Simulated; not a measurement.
# Photoemission of amorphous SiO, part 4 of 5

How wide do site differences make the core lines of amorphous SiO?

DFT, PBE, plane-wave PAW, default files, scalar-relativistic.

So far. Step 4 (Dynamics at 300 K): Beyond half the shortest lattice vector, 4.2 Å, g(r) counts periodic images.

## Step 5: Relaxing the atoms

The atoms that the input leaves free are moved downhill until their forces fall under the threshold; the cell stays fixed.

The quenched cell is relaxed to a local minimum.

input.yaml reads:

```yaml
crystal:
  lattice:
    - [8.4942445963, 0.0, 0.0]
    - [0.0, 8.4942445963, 0.0]
    - [0.0, 0.0, 8.4942445963]
  atoms:
    - { symbol: Si, position: [0.9509967092, 0.6097669325, 0.8993214166] }
    - { symbol: Si, position: [0.0026052361, 0.6706674627, 0.3195148391] }
    - { symbol: Si, position: [0.9033844583, 0.0591953876, 0.7286214939] }
    - { symbol: Si, position: [0.562870901, 0.8492477863, 0.4642299643] }
    - { symbol: Si, position: [0.4298792871, 0.5687937883, 1.0902591828] }
    - { symbol: Si, position: [0.2658203234, 0.4647306972, 0.7772520806] }
    - { symbol: Si, position: [0.6889593265, 0.5805907171, 0.6637979352] }
    - { symbol: Si, position: [0.8012806312, 0.2716552916, 0.1417622589] }
    - { symbol: Si, position: [0.1166771366, 0.0638258855, 1.0379561575] }
    - { symbol: Si, position: [-0.0283603469, 0.8265078414, 0.5631245223] }
    - { symbol: Si, position: [0.3639252797, 0.2213796948, 1.2176916856] }
    - { symbol: Si, position: [0.7543275199, 0.5546876916, 0.0811386025] }
    - { symbol: Si, position: [0.3538477134, 0.1174446507, 0.8040308602] }
    - { symbol: Si, position: [0.5908440772, 0.0518059383, 0.1624072887] }
    - { symbol: Si, position: [0.1407731939, 0.811065555, 1.1308894048] }
    - { symbol: Si, position: [0.8284318577, 0.3509831397, 0.5259034001] }
    - { symbol: Si, position: [0.6377881398, 1.0678816501, 0.8005121917] }
    - { symbol: Si, position: [0.2120641592, 0.7279986682, 0.5194613265] }
    - { symbol: O, position: [0.0650550159, 0.0746488437, 0.8444836539] }
    - { symbol: O, position: [0.2992693952, 0.2851096525, 0.7302393948] }
    - { symbol: O, position: [0.6146627777, -0.0127265092, -0.0192735645] }
    - { symbol: O, position: [0.6171367648, 0.9094569896, 0.295374874] }
    - { symbol: O, position: [0.287371775, 0.1631180354, 1.0239082804] }
    - { symbol: O, position: [0.3984943598, 0.5392283985, 0.8948021613] }
    - { symbol: O, position: [0.6149250126, 0.9489168439, 0.6245366897] }
    - { symbol: O, position: [0.8797129982, 0.6808806133, 0.6851270401] }
    - { symbol: O, position: [0.9933253723, 0.2133269852, 0.1159224326] }
    - { symbol: O, position: [0.3729737165, -0.1807814862, 0.4801454881] }
    - { symbol: O, position: [0.9423195298, 0.2058668852, 0.5913881807] }
    - { symbol: O, position: [0.0801350158, 0.4683072214, 0.8600275026] }
    - { symbol: O, position: [0.3157101745, 0.7190728994, 0.1197199131] }
    - { symbol: O, position: [0.6255074613, 0.6705140155, 0.5036207941] }
    - { symbol: O, position: [0.277738164, 0.5702946562, 0.6202811091] }
    - { symbol: O, position: [0.0627323971, 0.756333732, 0.9572037986] }
    - { symbol: O, position: [-0.2111862012, 0.2975228437, 0.3366952115] }
    - { symbol: O, position: [0.3744902805, 0.4109264266, 0.1999814635] }
kpoints:
  mp_grid: { grid: [2, 2, 2] }
scf:
  occupations: { method: fermi_dirac, width: 0.03 }
  n_extra_bands: 26
hamiltonian:
  xc: pbe
  pseudopotentials: { kind: paw }
output:
  forces: true
relax:
  f_tol: 0.05
  max_steps: 60
```

Command:

```sh
$ dft run input.yaml --threads 8 --pin off --max-ram 40960MiB --backend cuda --events-out ev --progress --plain --runs-dir out
```

Numbers of over 12 decimals in the logs are rounded to 6 here.

What it wrote:

```text
[...]
Crystal: 36 atoms, lattice volume = 612.878 Å³
Basis set: ecut = 420 eV, 11981 PW (Γ), exchange–correlation on 120×120×120 points (8 copies of the dense FFT grid, shifted against one another)
Bands: 116, of which v1, the nominal top of the filled ones, is band 90 counted from 1 (89 counted from 0)
Symmetry: 1 space group operations
[...]
k-points: 8
[...]
SCF iter   1: F=—  HF=-21668.563605 eV  |F-HF|=—  |Δ(HF+E_count)|=         —  Δρ=6.40e-3  dr2=6.58e-1  ethr=1.77e-3  ⟨swp⟩=6.4  Hψ=4331  notcnv=0  defer=84
[...]
SCF iter   2: F=—  HF=-21668.460000 eV  |F-HF|=—  |Δ(HF+E_count)|=   1.04e-1  Δρ=3.15e-3  dr2=1.22e-1  ethr=3.65e-4  ⟨swp⟩=2.1  Hψ=1146  notcnv=0  defer=139
[...]
SCF iter   7: F=-21668.444310 eV  HF=-21668.444308 eV  |F-HF|=1.48e-6  |Δ(HF+E_count)|=   8.96e-5  Δρ=6.66e-5  dr2=3.20e-5  ethr=3.47e-8  ⟨swp⟩=2.8  Hψ=3059  notcnv=0
SCF 1 converged in 7 iterations: F = -21668.444310 eV  dr2 = 3.20e-5
[...]
relax step   1: F+E_penalty+E_count = -21668.44430966 eV  Δ(F+E_penalty+E_count) = +0.000e0 eV  max|allowed force component| = 3.682e0 eV/Å  Δτ_max = 0.0000 Å  (7 SCF iters, dr2 threshold 6.25e-5 eV, accepted)
[...]
SCF 2 converged in 7 iterations: F = -21670.162331 eV  dr2 = 5.18e-5
[...]
relax step   2: F+E_penalty+E_count = -21670.16233063 eV  Δ(F+E_penalty+E_count) = -1.718e0 eV  max|allowed force component| = 2.037e0 eV/Å  Δτ_max = 0.1924 Å  (7 SCF iters, dr2 threshold 1.00e-4 eV, accepted)
[...]
SCF 3 converged in 6 iterations: F = -21671.045075 eV  dr2 = 6.32e-5
[...]
relax step   3: F+E_penalty+E_count = -21671.04507504 eV  Δ(F+E_penalty+E_count) = -8.827e-1 eV  max|allowed force component| = 1.167e0 eV/Å  Δτ_max = 0.2000 Å  (6 SCF iters, dr2 threshold 1.00e-4 eV, accepted)
[... from here on, the SCF cycles and remarks between the steps are left out ...]
relax step   4: F+E_penalty+E_count = -21671.47712350 eV  Δ(F+E_penalty+E_count) = -4.320e-1 eV  max|allowed force component| = 9.709e-1 eV/Å  Δτ_max = 0.1950 Å  (7 SCF iters, dr2 threshold 1.00e-4 eV, accepted)
relax step   5: F+E_penalty+E_count = -21671.52076133 eV  Δ(F+E_penalty+E_count) = -4.364e-2 eV  max|allowed force component| = 5.392e-1 eV/Å  Δτ_max = 0.2000 Å  (8 SCF iters, dr2 threshold 1.00e-4 eV, accepted)
relax step   6: F+E_penalty+E_count = -21671.62629805 eV  Δ(F+E_penalty+E_count) = -1.055e-1 eV  max|allowed force component| = 2.078e-1 eV/Å  Δτ_max = 0.2000 Å  (7 SCF iters, dr2 threshold 8.97e-5 eV, accepted)
relax step   7: F+E_penalty+E_count = -21671.42818150 eV  Δ(F+E_penalty+E_count) = +1.981e-1 eV  max|allowed force component| = 5.159e-1 eV/Å  Δτ_max = 0.2000 Å  (9 SCF iters, dr2 threshold 6.41e-6 eV, rejected (line search))
relax step   8: F+E_penalty+E_count = -21671.65217116 eV  Δ(F+E_penalty+E_count) = -2.587e-2 eV  max|allowed force component| = 1.139e-1 eV/Å  Δτ_max = 0.0557 Å  (12 SCF iters, accepted)
relax step   9: F+E_penalty+E_count = -21671.65644533 eV  Δ(F+E_penalty+E_count) = -4.274e-3 eV  max|allowed force component| = 1.533e-1 eV/Å  Δτ_max = 0.0446 Å  (10 SCF iters, accepted)
relax step  10: F+E_penalty+E_count = -21671.62266918 eV  Δ(F+E_penalty+E_count) = +3.378e-2 eV  max|allowed force component| = 2.379e-1 eV/Å  Δτ_max = 0.1173 Å  (7 SCF iters, dr2 threshold 7.06e-6 eV, rejected (line search))
[...]
relax step  11: F+E_penalty+E_count = -21671.66130173 eV  Δ(F+E_penalty+E_count) = -4.856e-3 eV  max|allowed force component| = 4.995e-2 eV/Å  Δτ_max = 0.0215 Å  (11 SCF iters, accepted)
[...]
atom   7  Si    -0.00297933     0.00380656     0.00489164
  atom   8  Si     0.00418089    -0.00660840     0.00086448
  atom   9  Si    -0.02367848    -0.01403497     0.00085232
  atom  10  Si     0.00322413     0.00089866    -0.00735916
  atom  11  Si    -0.00997068    -0.00462012     0.00078403
  atom  12  Si     0.01319283     0.00915489     0.01017321
  atom  13  Si    -0.02489647    -0.01107051     0.00795761
  atom  14  Si     0.01676950     0.00595948    -0.02224553
  atom  15  Si     0.00615155     0.03212854     0.00921152
  atom  16  Si     0.01306911    -0.01886027     0.01106568
  atom  17  Si     0.04995506    -0.00841397    -0.01148684
  atom  18  Si     0.01152644    -0.00253771     0.00338651
  atom  19  O      0.00818236    -0.00815618     0.00874216
  atom  20  O      0.00572906     0.00973479    -0.00338374
  atom  21  O     -0.04681555    -0.00330994     0.01300481
  atom  22  O     -0.01245836    -0.00927861    -0.00955275
  atom  23  O      0.01149232     0.00351926    -0.00257006
  atom  24  O      0.01587327    -0.01239958    -0.01448765
  atom  25  O      0.01720339    -0.01645800     0.00364238
  atom  26  O     -0.00644643    -0.00831754    -0.01925996
  atom  27  O     -0.00536761     0.02226859     0.00419575
  atom  28  O      0.01418507    -0.01189991    -0.00059911
  atom  29  O     -0.00801263     0.04578553    -0.01476273
  atom  30  O     -0.00079695    -0.00737904    -0.00959406
  atom  31  O      0.01272543    -0.01840580    -0.01666885
  atom  32  O      0.00664919    -0.00298095     0.00933745
  atom  33  O      0.01807296     0.02852463    -0.00472361
  atom  34  O      0.00519682    -0.00940996     0.00126190
  atom  35  O      0.00434311    -0.00155674     0.01933975
  atom  36  O      0.00209796    -0.01086572     0.01949380
  max |Σ_I F_I| component: 1.47e-4 eV/Å
--- Relaxed structure (11 steps of the walk, 9 accepted, 0 SCFs on fresh bases) ---
  F+E_penalty+E_count = -21671.66130173 eV   max|allowed force component| = 4.995e-2 eV/Å
  atoms:
    - { symbol: Si, position: [0.949107, 0.607936, 0.887231] }
    - { symbol: Si, position: [-0.00505307, 0.667780, 0.339357] }
    - { symbol: Si, position: [0.896301, 0.076264, 0.722319] }
    - { symbol: Si, position: [0.555745, 0.854153, 0.470944] }
    - { symbol: Si, position: [0.448132, 0.562837, 1.071412] }
    - { symbol: Si, position: [0.258401, 0.463791, 0.765133] }
    - { symbol: Si, position: [0.707845, 0.570520, 0.647204] }
    - { symbol: Si, position: [0.803497, 0.261739, 0.168969] }
    - { symbol: Si, position: [0.100259, 0.073656, 1.050333] }
    - { symbol: Si, position: [-0.024450, 0.836947, 0.574909] }
    - { symbol: Si, position: [0.367822, 0.214804, 1.201643] }
    - { symbol: Si, position: [0.756562, 0.535049, 0.082221] }
    - { symbol: Si, position: [0.342828, 0.117620, 0.802221] }
    - { symbol: Si, position: [0.606827, 0.057467, 0.151127] }
    - { symbol: Si, position: [0.150560, 0.794772, 1.129471] }
    - { symbol: Si, position: [0.867245, 0.382002, 0.505077] }
    - { symbol: Si, position: [0.621627, 1.057074, 0.801516] }
    - { symbol: Si, position: [0.215393, 0.719978, 0.507064] }
    - { symbol: O, position: [0.017024, 0.071437, 0.874871] }
    - { symbol: O, position: [0.298430, 0.284878, 0.712258] }
    - { symbol: O, position: [0.626680, -0.042966, -0.020310] }
    - { symbol: O, position: [0.622286, 0.936622, 0.308093] }
    - { symbol: O, position: [0.273386, 0.170214, 1.008028] }
    - { symbol: O, position: [0.386043, 0.522979, 0.894122] }
    - { symbol: O, position: [0.589459, 0.952973, 0.632195] }
    - { symbol: O, position: [0.879543, 0.693091, 0.712741] }
    - { symbol: O, position: [0.988459, 0.191137, 0.156437] }
    - { symbol: O, position: [0.365259, -0.172078, 0.449585] }
    - { symbol: O, position: [0.934239, 0.235995, 0.615447] }
    - { symbol: O, position: [0.074787, 0.471094, 0.829197] }
    - { symbol: O, position: [0.335043, 0.716265, 0.126113] }
    - { symbol: O, position: [0.641771, 0.682095, 0.498403] }
    - { symbol: O, position: [0.284711, 0.574329, 0.611646] }
    - { symbol: O, position: [0.062473, 0.744381, 0.961416] }
    - { symbol: O, position: [-0.224614, 0.293837, 0.360567] }
    - { symbol: O, position: [0.412864, 0.407575, 0.183098] }
```

Elapsed: 6.3 s, on 1 × NVIDIA GB200 with 8 threads of Arm Neoverse V2, shared host; peak memory 1.2 GiB; 17 s of CPU time.

Step by step:

```tsv
step	energy less that of the first step (eV)	largest force component (eV/Å)
1	0.0000	3.6818
3	-2.6008	1.1674
5	-3.0765	0.5392
7	-2.9839	0.5159
9	-3.2121	0.1533
11	-3.2170	0.0500
```

Relaxation step 7 was tried and not accepted.

The atoms that moved most (Å):

```tsv
atom	dx	dy	dz	length
O19	-0.408	-0.027	0.258	0.484
Si16	0.330	0.263	-0.177	0.458
O27	-0.041	-0.188	0.344	0.395
O36	0.326	-0.028	-0.143	0.357
O29	-0.069	0.256	0.204	0.335
O28	-0.066	0.074	-0.260	0.278
O21	0.102	-0.257	-0.009	0.277
O30	-0.045	0.024	-0.262	0.267
```

This step gave:

```
free energy             : -21671.6613 eV
energy at zero smearing : -21671.6507 eV
smearing term TS        : 0.02126 eV
Fermi energy            : 4.700 eV
```

The relaxation ends 89 meV an atom lower, with a largest force component of 0.050 eV/Å.

(Part 4 of 5 ends here.)

[Logs are printed without paths, hosts, clocks, repeated set-up lines and the standing remarks that a program may print on its own settings, such as how far it seeks lower states.]

[Hosts, paths, dates, database ids (printed as entryN), source tags and the programs' standing remarks are cut or masked in the printed files.]

[Maps of the electrostatic potential energy from the program leave out the sawtooth potential of an applied field or a dipole correction, so their vacuum need not be flat; work functions include it.]
